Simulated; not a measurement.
# Gate voltage at the highest density: 2H-MoTe2 under Y2CF2 MXene, AB

A layer charged from two gates alike needs a voltage that grows with the carrier density; the slope is e over the total capacitance.

How it was computed: unnamed code, plane waves with PAW datasets (the program's set soft_2), PBE-D3(BJ); isolated slab, charged sheets 4.5 Å from the outer atoms behind model barriers, atoms held, Fermi-Dirac smearing of 0.05 eV. The voltage is that of the gates (their mean) against the layer's Fermi level, from the uncharged case, which has a gap of 0.59 eV.

| run | added electrons (10¹³ per cm²) | gate voltage (V) |
| --- | --- | --- |
| run 1 | 0.50 | 0.39 |
| run 2 | 2.00 | 1.09 |
| run 3 | 6.00 | ? |

Q: Estimate the withheld value from the rows shown.

Two rows fix a line: slope = (1.09 − 0.39) / (2.00 − 0.50) = 0.4667, intercept 0.1566. The capacitance is 1.602/0.4667 = 3.43 µF/cm², against 3.94 µF/cm² for plates 4.5 Å apart in vacuum on both sides. The intercept is mostly the shift of the Fermi level from inside the gap to the band edge. At 6.00 it gives 0.4667 × 6.00 + 0.1566 = 2.96 V, beyond the rows fitted. Rounding of the rows alone allows about ±0.032 V there; two rows can't show whether the line holds.

The run itself gives 2.58 V: a miss of −0.38 V, or 14.7 % of the value. The capacitance rises towards the highest density.

Caveats: The gates are model sheets, not atoms, and low densities sample few k-points. Spin-orbit coupling is left out, which changes the bands of elements this heavy.

Wall times in the study that this comes from, which may hold more runs than are used here (PBE-D3(BJ), Y2Te2MoCF2, 8 atoms, cutoff 420 eV), all on 4 threads of Intel Xeon Platinum 8259CL at 2.50GHz (Skylake/Cascade Lake), shared host:

| run | charge | k-mesh | wall time |
| --- | --- | --- | --- |
| cell relaxation | 0 | 12×12×1 | 4 min |
| SCF, bands and DOS | 0 | 36×36×1 | 3.5 min |
| SCF | -0.005422 | 36×36×1 | 5.2 min |
| SCF | +0.005422 | 36×36×1 | 4.9 min |
| SCF | -0.021684 | 36×36×1 | 4.8 min |
| SCF | +0.021684 | 36×36×1 | 5 min |
| SCF, bands and DOS | -0.065054 | 36×36×1 | 5.4 min |
| SCF, bands and DOS | +0.065054 | 36×36×1 | 5.4 min |
